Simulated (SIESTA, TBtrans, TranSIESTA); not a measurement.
# Transport through 4 layers of LiF(001) between Al(100) leads (relaxed at zero bias, lead layers held), part 2 of 4

Which level of theory is enough for the transmission of 4 layers of LiF(001) between Al(100) leads (relaxed at zero bias, lead layers held)? The current runs along the third cell vector; the first and last atoms are layers of the leads.

SIESTA 5.4.2, TranSIESTA 5.4.2 and TBtrans 5.4.2; PBE, numerical atomic orbitals (DZP), PseudoDojo norm-conserving files converted to PSML; other levels are named step by step (the session's first sound run).

So far. Step 2 (Relaxing the channel): The path lists 4 of the run's 5 geometries; the energy of the last one is missing from the table. From the first geometry to the last the energy changes by -0.0210 eV. Step 3 (The electrode): SIESTA lists orbital radii in bohr. The longest on the lead's atoms, 7.97 bohr, is 4.22 Å, so two such orbitals overlap up to 8.43 Å; the nearest atoms of layers two apart are 10.30 Å apart.

**4. The junction at zero bias**

This step: PBE, numerical atomic orbitals (DZP), PseudoDojo norm-conserving files converted to PSML; open system by non-equilibrium Green functions (TranSIESTA 5.4.2).

System of this step: 4 layers of LiF(001) between Al(100) leads as built, then relaxed. The cell holds 20 atoms: 12 Al, 4 F and 4 Li. Cell: a = 2.857 Å, b = 2.857 Å, c = 33.510 Å, α = 90.0°, β = 90.0°, γ = 90.0°. Regions: left electrode layer, 4 atoms (4 Al); scattering region, 12 atoms (4 Al, 4 F and 4 Li); right electrode layer, 4 atoms (4 Al). The structure's axis is c.

The scattering region is made self-consistent with the leads attached; the density comes from a contour in the complex plane, and the charge is free to flow in or out.

DEV.fdf

```
SystemLabel DEV
NumberOfAtoms 20
NumberOfSpecies 3
%block ChemicalSpeciesLabel
  1 13 Al
  2 9 F
  3 3 Li
%endblock ChemicalSpeciesLabel
LatticeConstant 1.0 Ang
%block LatticeVectors
  2.856711 0.000000 0.000000
  0.000000 2.856711 0.000000
  0.000000 0.000000 33.510000
%endblock LatticeVectors
AtomicCoordinatesFormat Ang
%block AtomicCoordinatesAndAtomicSpecies
  0.000000 0.000000 1.010000 1
  1.428356 1.428356 3.030000 1
  0.000000 0.000000 5.050000 1
  1.428356 1.428356 7.070000 1
  0.000000 0.000000 9.121324 1
  1.428356 1.428356 11.134534 1
  1.428356 1.428356 13.773553 2
  0.000000 0.000000 13.758310 3
  0.000000 0.000000 15.745532 2
  1.428356 1.428356 15.748844 3
  1.428356 1.428356 17.764474 2
  0.000000 0.000000 17.761150 3
  0.000000 0.000000 19.736446 2
  1.428355 1.428355 19.751687 3
  0.000000 0.000000 22.375445 1
  1.428356 1.428356 24.388643 1
  0.000000 0.000000 26.440000 1
  1.428356 1.428356 28.460000 1
  0.000000 0.000000 30.480000 1
  1.428356 1.428356 32.500000 1
%endblock AtomicCoordinatesAndAtomicSpecies
XC.Functional GGA
XC.Authors PBE
PAO.BasisSize DZP
PAO.EnergyShift 0.01 Ry
PAO.SplitNorm 0.15
Mesh.Cutoff 300 Ry
ElectronicTemperature 300 K
Spin non-polarized
MaxSCFIterations 200
SCF.MustConverge true
SCF.DM.Tolerance 0.002
SCF.H.Tolerance 0.03 eV
TS.SCF.DM.Tolerance 0.0001
TS.SCF.H.Tolerance 2.205e-04 Ry
SCF.Mixer.Method Pulay
SCF.Mixer.Weight 0.05
SCF.Mixer.History 10
WriteMullikenPop 1
PAO.Polarization.NonPerturbative true
%block kgrid.MonkhorstPack
  10 0 0 0.0
  0 10 0 0.0
  0 0 2 0.0
%endblock kgrid.MonkhorstPack
%block TS.Elecs
  Left
  Right
%endblock TS.Elecs
%block TS.Elec.Left
  HS ELEC.TSHS
  DM-init bulk
  chemical-potential Left
  semi-inf-direction -A3
  electrode-position 1
  bulk true
  Eta 0.0001 eV
  Out-of-core true
  tbt.Out-of-core false
%endblock TS.Elec.Left
%block TS.Elec.Right
  HS ELEC.TSHS
  DM-init bulk
  chemical-potential Right
  semi-inf-direction +A3
  electrode-position end -1
  bulk true
  Eta 0.0001 eV
  Out-of-core true
  tbt.Out-of-core false
%endblock TS.Elec.Right
%block TS.ChemPots
  Left
  Right
%endblock TS.ChemPots
%block TS.ChemPot.Left
  mu V/2
  contour.eq
    begin
      C-Left
      T-Left
    end
%endblock TS.ChemPot.Left
%block TS.Contour.C-Left
  part circle
  from -70.0 eV + V/2 to -10 kT + V/2
  points 40
  method g-legendre
%endblock TS.Contour.C-Left
%block TS.Contour.T-Left
  part tail
  from prev to inf
  points 10
  method g-fermi
%endblock TS.Contour.T-Left
%block TS.ChemPot.Right
  mu -V/2
  contour.eq
    begin
      C-Right
      T-Right
    end
%endblock TS.ChemPot.Right
%block TS.Contour.C-Right
  part circle
  from -70.0 eV - V/2 to -10 kT - V/2
  points 40
  method g-legendre
%endblock TS.Contour.C-Right
%block TS.Contour.T-Right
  part tail
  from prev to inf
  points 10
  method g-fermi
%endblock TS.Contour.T-Right
TS.Elecs.Neglect.Principal true
TS.Contours.Eq.Pole 2.5 eV
%block TS.Contours.nEq
  neq
%endblock TS.Contours.nEq
%block TS.Contour.nEq.neq
  part line
  from -|V|/2 - 5 kT to |V|/2 + 5 kT
  delta 0.02 eV
  method mid-rule
%endblock TS.Contour.nEq.neq
Diag.ParallelOverK true
SaveElectrostaticPotential true
DM.UseSaveDM true
SolutionMethod transiesta
TS.Voltage 0 eV
TS.SCF.dQ.Converge false
TS.Contours.nEq.Eta 0.005 eV
```

On the command line:

```console
> OMP_NUM_THREADS=1 mpirun -n 4 siesta DEV.fdf > dzp.scf0.out
```

Log:

```text
[set-up: chosen lines alone; mixer, timer, moment and ruler lines and repeats of a warning are left out throughout]
                           *  WELCOME TO SIESTA  *
reinit: Reading from file DEV.fdf
reinit: System Label: DEV
Semicore shell(s) with  2 electrons included in the valence for Li
# WARNING: This information might be incomplete!
siesta: System type = bulk
initatomlists: Number of atoms, orbitals, and projectors:     20   232   300
redata: Spin configuration                          = none
redata: Mesh Cutoff                                 =   300.0000 Ry
redata: Max. number of SCF Iter                     =      200
Total number of electrons:    76.000000
siesta: k-grid: Number of k-points = 116
Electrode: Left has very few k-points in the semi-infinite direction, at least 20 is recommended.
ts: Voltage                                         =    0.0000 Volts
ts: Electronic temperature                          =  300.000000 K
ts: Solution method                                 =    BTD
ts:           >> Electrodes <<
ts: >> Left
ts:   Semi-infinite direction for electrode         = negative wrt. E3
ts:   Chemical shift                                =    0.000000 eV
ts:   Electronic temperature                        =  300.000000 K
ts:   Bulk H, S in electrode region                 =    T
ts: >> Right
ts:   Semi-infinite direction for electrode         = positive wrt. E3
ts:   Chemical shift                                =    0.000000 eV
ts:   Electronic temperature                        =  300.000000 K
ts:   Bulk H, S in electrode region                 =    T
ts:            >> Residual contour <<
ts:    Number of poles                              =   16
ts:          >> Equilibrium contour <<
 Left principal cell is perfect!
 Right principal cell is perfect!
Attempting to read DM, EDM from TSDE file... Failed...
Attempting to read DM from file... Failed...
transiesta: Initialization run using siesta
InitMesh: MESH = 30 x 30 x 360 = 324000
InitMesh: Mesh cutoff (required, used) =   300.000   304.798 Ry
[...]
iscf     Eharris(eV)        E_KS(eV)     FreeEng(eV)     dDmax    Ef(eV) dHmax(eV)
   scf:    1    -4183.962448    -4229.786054    -4229.799870  1.281878 -4.552483 31.411722
   scf:    2    -4192.424815    -4221.739039    -4221.748223  0.052850 -4.260323 48.829124
   scf:    3    -4229.644640    -4232.611017    -4232.623352  0.034607 -4.608126 15.352073
   scf:    4    -4232.583544    -4232.657641    -4232.670470  0.010604 -4.606643 17.072599
   scf:    5    -4233.742742    -4233.499494    -4233.512274  0.024940 -4.542386  2.294205
   scf:    6    -4233.462216    -4233.526182    -4233.538801  0.012079 -4.606899  2.564445
   scf:    7    -4233.608629    -4233.600885    -4233.613341  0.008037 -4.647842  0.596184
   scf:    8    -4233.489199    -4233.583592    -4233.596433  0.013107 -4.663899  1.600896
   scf:    9    -4233.631613    -4233.611353    -4233.624079  0.002263 -4.667353  0.780590
   scf:   10    -4233.601882    -4233.609962    -4233.622673  0.002532 -4.673925  1.480825
   scf:   11    -4233.625329    -4233.620030    -4233.632655  0.009554 -4.713310  1.371958
   scf:   12    -4233.623470    -4233.627380    -4233.639905  0.005070 -4.730837  0.268663
   scf:   13    -4233.627207    -4233.628145    -4233.640719  0.004041 -4.740978  0.384795
   scf:   14    -4233.628913    -4233.628778    -4233.641332  0.002142 -4.749640  0.041597
   scf:   15    -4233.628796    -4233.628787    -4233.641341  0.000144 -4.750103  0.036770
   scf:   16    -4233.628837    -4233.628817    -4233.641370  0.000721 -4.752188  0.014861
SCF Convergence by DM+H criterion
max |DM_out - DM_in|         :     0.0007210522
max |H_out - H_in|      (eV) :     0.0148614577
SCF cycle converged after 16 iterations
[...]
*  WELCOME TO TRANSIESTA  *
[...]
transiesta: Initializing bulk DM in electrodes.
[...]
transiesta: Charge distribution, target =     76.00000
Total charge                  [Q]  :     75.97889
Device                        [D]  :     51.18990
Left                          [E1] :    10.99007
Left                 / device [C1] :     0.89947
Right                         [E2] :    10.99007
Right                / device [C2] :     0.89945
Other                         [O]  :      1.00993
Excess charge                [dQ]  : -2.11143E-02
ts-q:         D        E1        C1        E2        C2         dQ
ts-q:    50.961    10.990     0.644    10.990     0.621 -0.784E+00
[...]
iscf     Eharris(eV)        E_KS(eV)     FreeEng(eV)     dDmax    Ef(eV) dHmax(eV)
ts-scf:    1    -4462.255632    -4480.371719    -4480.371719  0.149314 -4.752188 12.782239
ts-q:    54.006    10.990     1.485    10.990     1.486  0.397E+01
ts-scf:    2    -4270.033547    -4455.237767    -4455.237767  2.701050 -4.752188 60.308235
ts-q:    52.139    10.990     1.434    10.990     1.396  0.196E+01
ts-scf:    3    -4526.627691    -4495.563947    -4495.563947  2.637075 -4.752188 33.703244
ts-q:    51.829    10.990     1.242    10.990     1.418  0.148E+01
[... further lines left out ...]
ts-q:    51.083    10.990     1.031    10.990     0.966  0.695E-01
ts-scf:   14    -4496.357726    -4493.827993    -4493.827993  0.056397 -4.752188  4.258102
ts-q:    51.085    10.990     0.998    10.990     0.981  0.547E-01
ts-scf:   15    -4493.660979    -4493.774299    -4493.774299  0.013559 -4.752188  1.774535
ts-q:    51.074    10.990     0.978    10.990     0.977  0.188E-01
ts-scf:   16    -4492.993196    -4493.383158    -4493.383158  0.007363 -4.752188  0.297180
ts-q:    51.084    10.990     0.999    10.990     0.987  0.595E-01
ts-scf:   17    -4494.260977    -4493.842598    -4493.842598  0.006339 -4.752188  1.499842
ts-q:    51.057    10.990     0.935    10.990     0.959 -0.587E-01
ts-scf:   18    -4490.920985    -4492.424805    -4492.424805  0.017489 -4.752188  2.110219
ts-q:    51.070    10.990     0.972    10.990     0.972  0.423E-02
ts-scf:   19    -4493.923910    -4493.212073    -4493.212073  0.010851 -4.752188  0.097026
ts-q:    51.068    10.990     0.968    10.990     0.969 -0.412E-02
ts-scf:   20    -4493.018222    -4493.113373    -4493.113373  0.001175 -4.752188  0.102674
ts-q:    51.069    10.990     0.970    10.990     0.970 -0.210E-03
ts-scf:   21    -4493.203210    -4493.159335    -4493.159335  0.000604 -4.752188  0.029589
ts-q:    51.069    10.990     0.970    10.990     0.970 -0.633E-03
ts-scf:   22    -4493.150430    -4493.154784    -4493.154784  0.000184 -4.752188  0.006845
ts-q:    51.069    10.990     0.970    10.990     0.970 -0.582E-03
ts-scf:   23    -4493.155908    -4493.155359    -4493.155359  0.000018 -4.752188  0.004778
ts-q:    51.069    10.990     0.970    10.990     0.970 -0.169E-03
ts-scf:   24    -4493.164708    -4493.160137    -4493.160137  0.000085 -4.752188  0.012236
ts-q:    51.069    10.990     0.970    10.990     0.970 -0.440E-03
ts-scf:   25    -4493.153989    -4493.156997    -4493.156997  0.000051 -4.752188  0.000383
SCF Convergence by DM+H criterion
max |DM_out - DM_in|         :     0.0000508980
max |H_out - H_in|      (eV) :     0.0003828282
     Q(TS) - Q(dev)          :    -0.0004400011
SCF cycle converged after 25 iterations
[...]
siesta: E_KS(eV) =            -4233.2193
[...]
Max    0.325012    constrained
[...]
Max    0.108831    constrained
[...]
transiesta: Charge distribution, target =     76.00000
Total charge                  [Q]  :     75.99956
Device                        [D]  :     51.06921
Left                          [E1] :    10.99007
Left                 / device [C1] :     0.97012
Right                         [E2] :    10.99007
Right                / device [C2] :     0.97016
Other                         [O]  :      1.00993
Excess charge                [dQ]  : -4.40001E-04
[...]
siesta: Final energy (eV):
siesta:  Band Struct. =   -1227.467447
siesta:       Kinetic =    2621.431866
siesta:       Hartree =   14432.172661
siesta:         Edftu =       0.000000
siesta:       Eso     =       0.000000
siesta:    Ext. field =       0.000000
siesta:         Exch. =   -1050.581279
siesta:         Corr. =     -95.026418
siesta:     Bulk bias =       0.000000
siesta:   Exch.-corr. =   -1145.607697
siesta:  Ion-electron =  -31440.733474
siesta:       Ion-ion =   11299.517354
siesta:       Ekinion =       0.000000
siesta: D3 dispersion =       0.000000
siesta:         Total =   -4233.219290
ts:         E-dN  =       0.000000
ts:     Band Stru =   -1014.746846
ts:       Kinetic =    2444.242189
ts:      Ion-elec =  -31523.481504
ts:         Total =   -4493.156997
siesta:         Fermi =      -4.752188
siesta: Atomic forces (eV/Ang):
siesta:      1    0.000001    0.000001    0.000132
siesta:      2   -0.000008   -0.000008    0.013678
siesta:      3    0.000002   -0.000000   -0.060242
siesta:      4   -0.000002   -0.000001   -0.324845
siesta:      5    0.000001    0.000003    0.051496
siesta:      6   -0.000000   -0.000003    0.108528
siesta:      7   -0.000002    0.000000   -0.045610
siesta:      8    0.000001    0.000000    0.074426
siesta:      9    0.000001    0.000002    0.081818
siesta:     10   -0.000001   -0.000002    0.045786
siesta:     11   -0.000002   -0.000002   -0.081929
siesta:     12    0.000000   -0.000000   -0.045706
siesta:     13   -0.000000    0.000002    0.045571
siesta:     14    0.000001    0.000001   -0.074406
siesta:     15    0.000001   -0.000001   -0.108831
siesta:     16   -0.000001    0.000002   -0.051714
siesta:     17   -0.000000    0.000001    0.325012
siesta:     18    0.000000   -0.000002    0.060315
siesta:     19    0.000001    0.000001   -0.013532
siesta:     20   -0.000001   -0.000001    0.000021
siesta: ----------------------------------------
siesta:    Tot   -0.000008   -0.000008   -0.000032
[...]
WARNING: BASIS_ENTHALPY and BASIS_HARRIS_ENTHALPY files are deprecated. They will be removed in future releases.
[...]
Mulliken Atomic Populations:
Atom #   charge [q] valence [e]  Species
     1     0.000000    3.000000  Al
     2    -0.000393    3.000393  Al
     3     0.008740    2.991260  Al
     4     0.011559    2.988441  Al
     5    -0.038498    3.038498  Al
     6     0.079943    2.920057  Al
     7    -0.336056    7.336056  F
     8     0.286201    2.713799  Li
     9    -0.395257    7.395257  F
    10     0.383982    2.616018  Li
    11    -0.395257    7.395257  F
    12     0.383983    2.616017  Li
    13    -0.336054    7.336054  F
    14     0.286200    2.713800  Li
    15     0.079955    2.920045  Al
    16    -0.038496    3.038496  Al
    17     0.011536    2.988464  Al
    18     0.008744    2.991256  Al
    19    -0.000393    3.000393  Al
    20    -0.000000    3.000000  Al
--------------------
 Total     0.000440
[...]
Job completed
Job completed
```

Run time: 4.1 min. Hardware: 4 MPI ranks of Arm Neoverse V1, shared host; peak memory 1.2 GiB.

This step gave:

| Property | Result |
| --- | --- |
| orbitals | 232 |
| excess charge of the open region | -4.40e-4 e |

The open region is not held to a fixed charge; it ends 4.4e-4 electron under neutrality, which is small.

(Continued in part 3 of 4.)

[Logs are printed without paths, hosts, clocks, repeated set-up lines and the standing remarks that a program may print on its own settings, such as how far it seeks lower states.]

[Hosts, paths, dates, database ids (printed as entryN), source tags and the programs' standing remarks are cut or masked in the printed files.]

[The hand estimate by Mott's formula is printed only where it lies within 25 % of the full integral.]
